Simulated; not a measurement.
## Rock-salt NbC, an end member of the NbC–TiC series (64 atoms): geometry optimisation

How does rock-salt NbC, an end member of the NbC–TiC series (64 atoms) relax, and what do bonds, charges and levels look like afterwards?

Calculated with an electronic-structure code; Kohn-Sham DFT, PBE, PAW (set soft_2), plane waves.

## (1) The starting structure

The cell holds 64 atoms: 32 Nb and 32 C. Its edges and angles: a = 8.940 Å, b = 8.940 Å, c = 8.940 Å, α = 90.0°, β = 90.0°, γ = 90.0°. It derives from NbC (rock-salt), repeated 2×2×2. Rock-salt NbC, 2 x 2 x 2 conventional cells, 0 of 32 Nb sites given to Ti at random (x = 0.000), lattice by Vegard's rule (a = 4.47 Å); not relaxed, displaced by a Gaussian of 0.02 Å.

## (2) Single point at the start

A single point comes first, to see the forces before anything moves.

input.yaml reads:

```yaml
crystal:
  lattice:
    - [8.94, 0.0, 0.0]
    - [0.0, 8.94, 0.0]
    - [0.0, 0.0, 8.94]
  atoms:
    - { symbol: Nb, position: [0.00197, 0.99925, 0.00133] }
    - { symbol: C, position: [0.25228, 0.0028, 0.99901] }
    - { symbol: Nb, position: [0.99948, 0.2515, 0.25089] }
    - { symbol: C, position: [0.25244, 0.25114, 0.25298] }
    - { symbol: Nb, position: [0.24846, 0.00356, 0.24898] }
    - { symbol: C, position: [0.00264, 0.00273, 0.2468] }
    - { symbol: Nb, position: [0.24734, 0.25405, 0.99806] }
    - { symbol: C, position: [0.00019, 0.25343, 0.99864] }
    - { symbol: Nb, position: [0.99907, 0.99993, 0.49986] }
    - { symbol: C, position: [0.2524, 0.00215, 0.49775] }
    - { symbol: Nb, position: [0.99944, 0.25376, 0.7514] }
    - { symbol: C, position: [0.25122, 0.25201, 0.75187] }
    - { symbol: Nb, position: [0.25187, 0.99712, 0.75044] }
    - { symbol: C, position: [0.99955, 0.00438, 0.74921] }
    - { symbol: Nb, position: [0.2513, 0.25076, 0.49711] }
    - { symbol: C, position: [0.99953, 0.2441, 0.49992] }
    - { symbol: Nb, position: [0.00305, 0.50025, 0.99638] }
    - { symbol: C, position: [0.25131, 0.49902, 0.9967] }
    - { symbol: Nb, position: [0.99529, 0.75287, 0.24905] }
    - { symbol: C, position: [0.24919, 0.74922, 0.25141] }
    - { symbol: Nb, position: [0.25226, 0.50179, 0.24901] }
    - { symbol: C, position: [0.00185, 0.50382, 0.25166] }
    - { symbol: Nb, position: [0.25087, 0.75169, 0.99922] }
    - { symbol: C, position: [0.00198, 0.74947, 0.99929] }
    - { symbol: Nb, position: [0.00411, 0.49872, 0.50005] }
    - { symbol: C, position: [0.24575, 0.4991, 0.499] }
    - { symbol: Nb, position: [0.00389, 0.75313, 0.74733] }
    - { symbol: C, position: [0.24864, 0.75022, 0.74832] }
    - { symbol: Nb, position: [0.24833, 0.50048, 0.74832] }
    - { symbol: C, position: [0.00457, 0.50142, 0.7445] }
    - { symbol: Nb, position: [0.25009, 0.75052, 0.50081] }
    - { symbol: C, position: [0.99638, 0.75154, 0.5004] }
    - { symbol: Nb, position: [0.50314, 0.99723, 0.99971] }
    - { symbol: C, position: [0.7508, 0.99708, 0.99746] }
    - { symbol: Nb, position: [0.50091, 0.24544, 0.2496] }
    - { symbol: C, position: [0.74714, 0.24815, 0.25008] }
    - { symbol: Nb, position: [0.74717, 0.00105, 0.24907] }
    - { symbol: C, position: [0.49755, 0.0029, 0.24784] }
    - { symbol: Nb, position: [0.75156, 0.24957, 0.9991] }
    - { symbol: C, position: [0.49924, 0.2452, 0.00158] }
    - { symbol: Nb, position: [0.4997, 0.00135, 0.49725] }
    - { symbol: C, position: [0.74893, 0.00267, 0.50029] }
    - { symbol: Nb, position: [0.49858, 0.25024, 0.74978] }
    - { symbol: C, position: [0.7446, 0.25144, 0.75066] }
    - { symbol: Nb, position: [0.75158, 0.00069, 0.74799] }
    - { symbol: C, position: [0.5009, 0.99733, 0.75152] }
    - { symbol: Nb, position: [0.74944, 0.24704, 0.50072] }
    - { symbol: C, position: [0.49981, 0.25282, 0.49834] }
    - { symbol: Nb, position: [0.50254, 0.50026, 0.00274] }
    - { symbol: C, position: [0.748, 0.50165, 0.00037] }
    - { symbol: Nb, position: [0.50014, 0.7481, 0.2502] }
    - { symbol: C, position: [0.75039, 0.75162, 0.25292] }
    - { symbol: Nb, position: [0.75192, 0.4992, 0.25095] }
    - { symbol: C, position: [0.50388, 0.49552, 0.24804] }
    - { symbol: Nb, position: [0.75153, 0.74902, 0.00248] }
    - { symbol: C, position: [0.49749, 0.74644, 0.00218] }
    - { symbol: Nb, position: [0.49884, 0.50006, 0.49944] }
    - { symbol: C, position: [0.74935, 0.50038, 0.50415] }
    - { symbol: Nb, position: [0.49674, 0.74878, 0.75086] }
    - { symbol: C, position: [0.75341, 0.74983, 0.75154] }
    - { symbol: Nb, position: [0.75097, 0.49885, 0.75092] }
    - { symbol: C, position: [0.50067, 0.50037, 0.74901] }
    - { symbol: Nb, position: [0.74997, 0.75785, 0.49975] }
    - { symbol: C, position: [0.50022, 0.74925, 0.50375] }
kpoints:
  mp_grid: { grid: [2, 2, 2] }
hamiltonian:
  xc: pbe
scf:
  occupations: { method: gaussian, width: 0.025 }
output:
  forces: true
  stress: true
  populations: true
  dos:
    method: { smearing: { sigma: 0.15 } }
    de: 0.1
    projected: { site_lists: { C: [C], Nb: [Nb] } }
  eigenvalues: true
```

Started as:

```sh
$ dft run input.yaml --threads 8 --pin off --max-ram 15872MiB --backend cpu --events-out ev --progress --plain --runs-dir out
```

Numbers of over 12 decimals in the logs are rounded to 6 here.

Output:

```text
Engine: dft, x86_64-unknown-linux-gnu
Pseudopotentials: kind: paw
Pseudopotential: Nb, paw, valence charge 13, recommended cutoff 420 eV (normal), Nb.paw
Pseudopotential: C, paw, valence charge 4, recommended cutoff 420 eV (normal), C.paw
[... 5 lines on functional and potentials left out ...]
Crystal: 64 atoms, lattice volume = 714.517 Å³
Basis set: ecut = 420 eV, 13949 PW (Γ), exchange–correlation on 120×120×120 points (8 copies of the dense FFT grid, shifted against one another)
Bands: 336, of which v1, the nominal top of the filled ones, is band 272 counted from 1 (271 counted from 0)
Symmetry: 1 space group operations
Space group: P1 (ITA 1), of the structure as read, at distance tolerance 8.9e-5 Å
k-points: 8
[... 5 lines on functional and potentials left out ...]
Initial density: superposition of atomic densities (neutral atoms: chi_scale 0, normalization atom), corrected by the library's trained network
Initial wavefunctions: pseudopotential atomic-orbital guess
Functional: x = pbe(κ = 0.804, μ = 0.219515), c = pbe(β = 0.066725)
SCF iter   1: F=—  HF=-153736.449970 eV  |F-HF|=—  |Δ(HF+E_count)|=         —  Δρ=8.43e-3  dr2=7.02e-1  ethr=1.77e-3  ⟨swp⟩=5.4  Hψ=9771  notcnv=0  defer=159
preconditioner: auto → Kerker (q_TF=auto, 2.607 Å⁻¹)  [metal: Δε(μ)=0.023 eV  Ē_g=7.394 eV  σ=0.025 eV  W_gap=0.48  n_scr=202 (ndim 8)  ℏωp=23.6 eV  f_vac=0.000  D(μ)=22.29/eV (n_scr^D=170)]
SCF iter   2: F=—  HF=-153736.310001 eV  |F-HF|=—  |Δ(HF+E_count)|=   1.40e-1  Δρ=3.29e-3  dr2=1.07e-1  ethr=1.29e-4  ⟨swp⟩=2.1  Hψ=3881  notcnv=0  defer=419
SCF iter   3: F=—  HF=-153736.291606 eV  |F-HF|=—  |Δ(HF+E_count)|=   1.84e-2  Δρ=8.67e-4  dr2=6.00e-3  ethr=1.97e-5  ⟨swp⟩=2.0  Hψ=3380  notcnv=0  defer=433
SCF iter   4: F=—  HF=-153736.291576 eV  |F-HF|=—  |Δ(HF+E_count)|=   2.99e-5  Δρ=5.12e-4  dr2=2.81e-3  ethr=1.10e-6  ⟨swp⟩=2.0  Hψ=3411  notcnv=0  defer=433
SCF iter   5: F=—  HF=-153736.291136 eV  |F-HF|=—  |Δ(HF+E_count)|=   4.40e-4  Δρ=1.43e-4  dr2=2.43e-4  ethr=5.17e-7  ⟨swp⟩=2.0  Hψ=2943  notcnv=0  defer=433
SCF iter   6: F=—  HF=-153736.291102 eV  |F-HF|=—  |Δ(HF+E_count)|=   3.41e-5  Δρ=1.33e-5  dr2=3.32e-6  ethr=4.47e-8  ⟨swp⟩=2.0  Hψ=3155  notcnv=0  defer=433
SCF iter   7: F=—  HF=-153736.293619 eV  |F-HF|=—  |Δ(HF+E_count)|=   2.52e-3  Δρ=7.52e-6  dr2=1.81e-7  ethr=6.11e-10  ⟨swp⟩=2.1  Hψ=4682  notcnv=0  defer=433
SCF iter   8: F=-153736.293619 eV  HF=-153736.293619 eV  |F-HF|=5.41e-8  |Δ(HF+E_count)|=   1.20e-7  Δρ=2.69e-6  dr2=6.78e-8  ethr=1.84e-11  ⟨swp⟩=9.1  Hψ=10598  notcnv=0
SCF 1 converged in 8 iterations: F = -153736.293619 eV  dr2 = 6.78e-8
  greatest PAW one-centre occupation: 0.998 electrons in one spin orbital (limit 2), on the Nb atom at site 34 (counted from 0), in its partial waves of l = 0
SCF converged after 8 iterations
Free energy (F): -153736.293619 eV
Harris-Foulkes:  -153736.293619 eV  (|F-HF|=5.41e-8)
Internal energy: -153736.277768 eV  (E = F + TS)
E sigma→0 (E₀):  -153736.285693 eV
Entropy (-TS):   -0.015851 eV (-0.248 meV/atom)
Fermi energy:    18.576855 eV
--- Per-component energies (eV) ---
  E_band       = -1063.894119
  E_kinetic    = 15514.547845
  E_local      = -22437.225381  (includes V_loc(G=0)·N_el)
  E_nonlocal   = 4597.350116
  E_hartree    = 6826.859926
  E_xc         = -7209.039566
  E_vxc        = -8793.705581  (∫ρ·V_xc dr)
  E_paw        = -101481.918913  (= ΣΔE_a)
  E_vpaw       = -3598.566772  (= ΣTr[D̂ρ^β])
  E_aug_tail   = 0.000421  (compensation charges beyond the density's cutoff)
  E_ewald      = -49546.852216
  E_smearing   = -0.015851  (= −TS)
  E_closure    = -0.000000  (closes the sum)
  Σ components = -153736.293619   (vs F -153736.293619, Δ=0.00e0)
--- Forces (eV/Å), atoms counted from 1 ---
  atom   1  Nb    -0.21053613     0.39208192    -0.23858124
  atom   2  C     -0.09752517    -0.16042334     0.01534450
  atom   3  Nb     0.18037638    -0.05739915    -0.31790332
  atom   4  C     -0.32114677     0.05831851    -0.52355624
  atom   5  Nb     0.27009608    -0.29988473    -0.09451673
  atom   6  C     -0.44538801    -0.18401524     0.35562938
  atom   7  Nb    -0.11804842    -0.41503382     0.51986420
  atom   8  C     -0.02553684    -0.35894014     0.22985356
  atom   9  Nb    -0.02897879     0.19556357    -0.26831009
  atom  10  C     -0.38493987    -0.24631039     0.22448585
  atom  11  Nb    -0.21959401    -0.31392986    -0.14503725
  atom  12  C     -0.12020575    -0.25115786    -0.31928604
  atom  13  Nb    -0.13311324     0.09265769    -0.04399878
  atom  14  C      0.17843431    -0.35931077     0.06649921
[...]
atom  63  Nb    -0.18709809    -0.20548569    -0.12050021
  atom  64  C      0.01166350     0.13153587    -0.30098204
  max |Σ_I F_I| component: 8.64e-6 eV/Å
--- Stress (GPa, compression-positive) ---
        3.762213      -0.040446       0.004519
       -0.040446       3.679991       0.065181
        0.004519       0.065181       3.646995
  P = ⅓ Tr σ = 3.6964 GPa (36.964 kbar)
--- Band table (eV; the first three rows and the last of 8) ---
  k-point 0: bands = ["-36.9897", "-36.9323", "-36.9263", "-36.9236", [... 320 levels ...], "21.4762", "21.4822", "21.5083", "21.5230", "21.5363", "21.5523", "21.5612", "21.5751", "21.5821", "21.5954", "21.6048", "21.6111"]
[...]
--- Löwdin populations: 64 sites ---
  site symbol       q [e]
     0     Nb     12.2948
     1      C      4.6629
     2     Nb     12.3000
[...]
63      C      4.6628
  spilling = 0.002827 (of n_electrons = 544.000000)
```

Wall time 40 s (8 threads of Intel Xeon Platinum 8259CL at 2.50GHz (Skylake/Cascade Lake), shared host); peak memory 7.8 GiB; 4.4 min of CPU time.

Reading the cycles: dr2 is the Hartree energy of the density residual (eV), the measure of convergence; HF is the Harris–Foulkes estimate of the energy, which meets the free energy F at convergence.

Numbers from this run:

| Item | Value |
| --- | --- |
| free energy | -153736.2936 eV |
| free energy per atom | -2402.1296 eV/atom |
| SCF cycles | 8 |
| pressure | 3.696 GPa |
| r.m.s. force component | 0.2568 eV/Å |
| longest force | 0.8621 eV/Å |
| Fermi energy | 18.58 eV |
| levels partly filled by over 2 per cent | 13 |
| spilling of the projection | 0.002827 |

The r.m.s. force component of 0.26 eV/Å and the pressure of 3.7 GPa set the starting point.

Length of the force by element:

| element | coordination | atoms | mean length of the force (eV/Å) | spread | least | most |
| --- | --- | --- | --- | --- | --- | --- |
| C | all | 32 | 0.461 | 0.163 | 0.168 | 0.862 |
| Nb | all | 32 | 0.379 | 0.115 | 0.168 | 0.676 |

## (3) Relaxation

The atoms are relaxed in the fixed cell, aiming at the force tolerance of the input.

input.yaml, the sections that differ from step 2:

```yaml
output:
  forces: true
relax:
  f_tol: 0.03
  max_steps: 109
# crystal, kpoints, hamiltonian, scf: as in step 2
```

Output:

```text
[...]
Crystal: 64 atoms, lattice volume = 714.517 Å³
Basis set: ecut = 420 eV, 13949 PW (Γ), exchange–correlation on 120×120×120 points (8 copies of the dense FFT grid, shifted against one another)
Bands: 336, of which v1, the nominal top of the filled ones, is band 272 counted from 1 (271 counted from 0)
Symmetry: 1 space group operations
[...]
k-points: 8
[...]
SCF iter   1: F=—  HF=-153736.449969 eV  |F-HF|=—  |Δ(HF+E_count)|=         —  Δρ=8.43e-3  dr2=7.02e-1  ethr=1.77e-3  ⟨swp⟩=5.4  Hψ=9771  notcnv=0  defer=159
[...]
SCF iter   6: F=-153736.293617 eV  HF=-153736.293620 eV  |F-HF|=2.41e-6  |Δ(HF+E_count)|=   3.90e-5  Δρ=1.28e-5  dr2=3.08e-6  ethr=4.14e-9  ⟨swp⟩=2.0  Hψ=8081  notcnv=0
SCF 1 converged in 6 iterations: F = -153736.293617 eV  dr2 = 3.08e-6
[...]
relax step   1: F+E_penalty+E_count = -153736.29361717 eV  Δ(F+E_penalty+E_count) = +0.000e0 eV  max|allowed force component| = 8.383e-1 eV/Å  Δτ_max = 0.0000 Å  (6 SCF iters, dr2 threshold 2.25e-5 eV, accepted)
[...]
relax step   2: F+E_penalty+E_count = -153736.60704577 eV  Δ(F+E_penalty+E_count) = -3.134e-1 eV  max|allowed force component| = 5.214e-1 eV/Å  Δτ_max = 0.0796 Å  (6 SCF iters, dr2 threshold 4.39e-5 eV, accepted)
[...]
relax step   3: F+E_penalty+E_count = -153736.55042255 eV  Δ(F+E_penalty+E_count) = +5.662e-2 eV  max|allowed force component| = 7.424e-1 eV/Å  Δτ_max = 0.0919 Å  (6 SCF iters, dr2 threshold 1.70e-5 eV, rejected (line search))
relax step   4: F+E_penalty+E_count = -153736.83715896 eV  Δ(F+E_penalty+E_count) = -2.301e-1 eV  max|allowed force component| = 1.737e-1 eV/Å  Δτ_max = 0.0460 Å  (7 SCF iters, accepted)
relax step   5: F+E_penalty+E_count = -153736.86187509 eV  Δ(F+E_penalty+E_count) = -2.472e-2 eV  max|allowed force component| = 1.601e-1 eV/Å  Δτ_max = 0.0264 Å  (6 SCF iters, dr2 threshold 3.35e-6 eV, accepted)
relax step   6: F+E_penalty+E_count = -153736.87088896 eV  Δ(F+E_penalty+E_count) = -9.014e-3 eV  max|allowed force component| = 9.161e-2 eV/Å  Δτ_max = 0.0131 Å  (6 SCF iters, dr2 threshold 2.85e-6 eV, accepted)
relax step   7: F+E_penalty+E_count = -153736.87611986 eV  Δ(F+E_penalty+E_count) = -5.231e-3 eV  max|allowed force component| = 4.642e-2 eV/Å  Δτ_max = 0.0074 Å  (6 SCF iters, dr2 threshold 2.75e-6 eV, accepted)
relax step   8: F+E_penalty+E_count = -153736.87836175 eV  Δ(F+E_penalty+E_count) = -2.242e-3 eV  max|allowed force component| = 6.259e-2 eV/Å  Δτ_max = 0.0047 Å  (6 SCF iters, accepted)
relax step   9: F+E_penalty+E_count = -153736.87812843 eV  Δ(F+E_penalty+E_count) = +2.333e-4 eV  max|allowed force component| = 8.535e-2 eV/Å  Δτ_max = 0.0177 Å  (6 SCF iters, dr2 threshold 1.01e-6 eV, rejected (line search))
relax step  10: F+E_penalty+E_count = -153736.88134045 eV  Δ(F+E_penalty+E_count) = -2.979e-3 eV  max|allowed force component| = 4.502e-2 eV/Å  Δτ_max = 0.0087 Å  (6 SCF iters, accepted)
relax step  11: F+E_penalty+E_count = -153736.88173234 eV  Δ(F+E_penalty+E_count) = -3.919e-4 eV  max|allowed force component| = 5.258e-2 eV/Å  Δτ_max = 0.0141 Å  (6 SCF iters, dr2 threshold 1.05e-6 eV, accepted)
relax step  12: F+E_penalty+E_count = -153736.88312927 eV  Δ(F+E_penalty+E_count) = -1.397e-3 eV  max|allowed force component| = 2.838e-2 eV/Å  Δτ_max = 0.0062 Å  (6 SCF iters, dr2 threshold 1.43e-6 eV, accepted)
relax step  13: F+E_penalty+E_count = -153736.88312927 eV  Δ(F+E_penalty+E_count) = -3.783e-10 eV  max|allowed force component| = 2.837e-2 eV/Å  Δτ_max = 0.0000 Å  (6 SCF iters, accepted)
relax step  14: F+E_penalty+E_count = -153736.88371506 eV  Δ(F+E_penalty+E_count) = -5.858e-4 eV  max|allowed force component| = 1.820e-2 eV/Å  Δτ_max = 0.0021 Å  (6 SCF iters, accepted)
relax step  15: F+E_penalty+E_count = -153736.88412670 eV  Δ(F+E_penalty+E_count) = -4.116e-4 eV  max|allowed force component| = 1.898e-2 eV/Å  Δτ_max = 0.0051 Å  (6 SCF iters, accepted)
relax step  16: F+E_penalty+E_count = -153736.88428869 eV  Δ(F+E_penalty+E_count) = -1.620e-4 eV  max|allowed force component| = 4.265e-3 eV/Å  Δτ_max = 0.0025 Å  (6 SCF iters, accepted)
relax step  17: F+E_penalty+E_count = -153736.88430985 eV  Δ(F+E_penalty+E_count) = -2.117e-5 eV  max|allowed force component| = 3.473e-3 eV/Å  Δτ_max = 0.0007 Å  (6 SCF iters, accepted)
[...]
relax step  18: F+E_penalty+E_count = -153736.88431739 eV  Δ(F+E_penalty+E_count) = -7.537e-6 eV  max|allowed force component| = 1.166e-3 eV/Å  Δτ_max = 0.0003 Å  (6 SCF iters, accepted)
SCF converged after 6 iterations
Free energy (F): -153736.884317 eV
[...]
Internal energy: -153736.879514 eV  (E = F + TS)
E sigma→0 (E₀):  -153736.881916 eV
Entropy (-TS):   -0.004803 eV (-0.075 meV/atom)
Fermi energy:    18.600022 eV
[...]
--- Forces (eV/Å), atoms counted from 1 ---
  atom   1  Nb     0.00013226     0.00095416    -0.00020986
  atom   2  C      0.00000780    -0.00035291     0.00041541
  atom   3  Nb    -0.00063040     0.00116614    -0.00059307
  atom   4  C     -0.00033251    -0.00013495    -0.00018421
  atom   5  Nb    -0.00031036     0.00001274     0.00071463
  atom   6  C      0.00042604    -0.00013536     0.00028040
  atom   7  Nb     0.00018012     0.00009132    -0.00019745
  atom   8  C     -0.00016306     0.00016984     0.00014306
  atom   9  Nb    -0.00044488     0.00033938    -0.00012849
  atom  10  C      0.00003777    -0.00041226    -0.00026909
  atom  11  Nb     0.00029993    -0.00055769     0.00110415
  atom  12  C     -0.00002600    -0.00001746    -0.00011262
  atom  13  Nb     0.00086811    -0.00064166    -0.00045950
  atom  14  C     -0.00008544    -0.00059123    -0.00042379
[...]
atom  63  Nb    -0.00004155     0.00085458    -0.00053042
  atom  64  C     -0.00013248     0.00018946    -0.00011445
  max |Σ_I F_I| component: 3.23e-6 eV/Å
--- Relaxed structure (18 steps of the walk, 16 accepted, 0 SCFs on fresh bases) ---
  F+E_penalty+E_count = -153736.88431739 eV   max|allowed force component| = 1.166e-3 eV/Å
  atoms:
    - { symbol: Nb, position: [0.00283404, 1.003359, 0.00239619] }
    - { symbol: C, position: [0.250592, -1.2272691444351608e-5, 1.000069] }
    - { symbol: Nb, position: [1.002857, 0.247714, 0.246782] }
    - { symbol: C, position: [0.250598, 0.250072, 0.250159] }
[...]
- { symbol: C, position: [0.500219, 0.750364, 0.499780] }
```

Run time: 5.6 min. Hardware: 8 threads; peak memory 8 GiB.

The steps of the relaxation:

| step | energy less that of the first step (eV) | largest force component (eV/Å) |
| --- | --- | --- |
| 1 | 0.0000 | 0.8383 |
| 2 | -0.3134 | 0.5214 |
| 3 | -0.2568 | 0.7424 |
| 4 | -0.5435 | 0.1737 |
| 5 | -0.5683 | 0.1601 |
| 6 | -0.5773 | 0.0916 |
| 7 | -0.5825 | 0.0464 |
| 8 | -0.5847 | 0.0626 |
| 9 | -0.5845 | 0.0854 |
| 10 | -0.5877 | 0.0450 |
| 11 | -0.5881 | 0.0526 |
| 12 | -0.5895 | 0.0284 |
| 13 | -0.5895 | 0.0284 |
| 14 | -0.5901 | 0.0182 |
| 15 | -0.5905 | 0.0190 |
| 16 | -0.5907 | 0.0043 |
| 17 | -0.5907 | 0.0035 |
| 18 | -0.5907 | 0.0012 |

Relaxation steps 3, 9 were tried and not accepted.

The atoms that moved most (Å):

| atom | dx | dy | dz | length |
| --- | --- | --- | --- | --- |
| Nb35 | -0.027 | 0.084 | 0.001 | 0.088 |
| Nb41 | 0.042 | -0.008 | 0.060 | 0.074 |
| Nb7 | -0.001 | -0.056 | 0.039 | 0.068 |
| Nb33 | -0.047 | 0.028 | -0.039 | 0.068 |
| C30 | -0.041 | -0.006 | 0.044 | 0.061 |
| C54 | -0.033 | 0.046 | 0.018 | 0.059 |
| Nb3 | 0.030 | -0.034 | -0.037 | 0.058 |
| C16 | 0.006 | 0.056 | -0.001 | 0.056 |

The relaxation changed the energy by -9.23 meV/atom, and atoms moved by 0.041 Å r.m.s., 0.088 Å at most.

(Part 1 of 2 ends here.)

[Logs are printed without paths, hosts, clocks, repeated set-up lines and the standing remarks that a program may print on its own settings, such as how far it seeks lower states.]

[Hosts, paths, dates, database ids (printed as entryN), source tags and the programs' standing remarks are cut or masked in the printed files.]
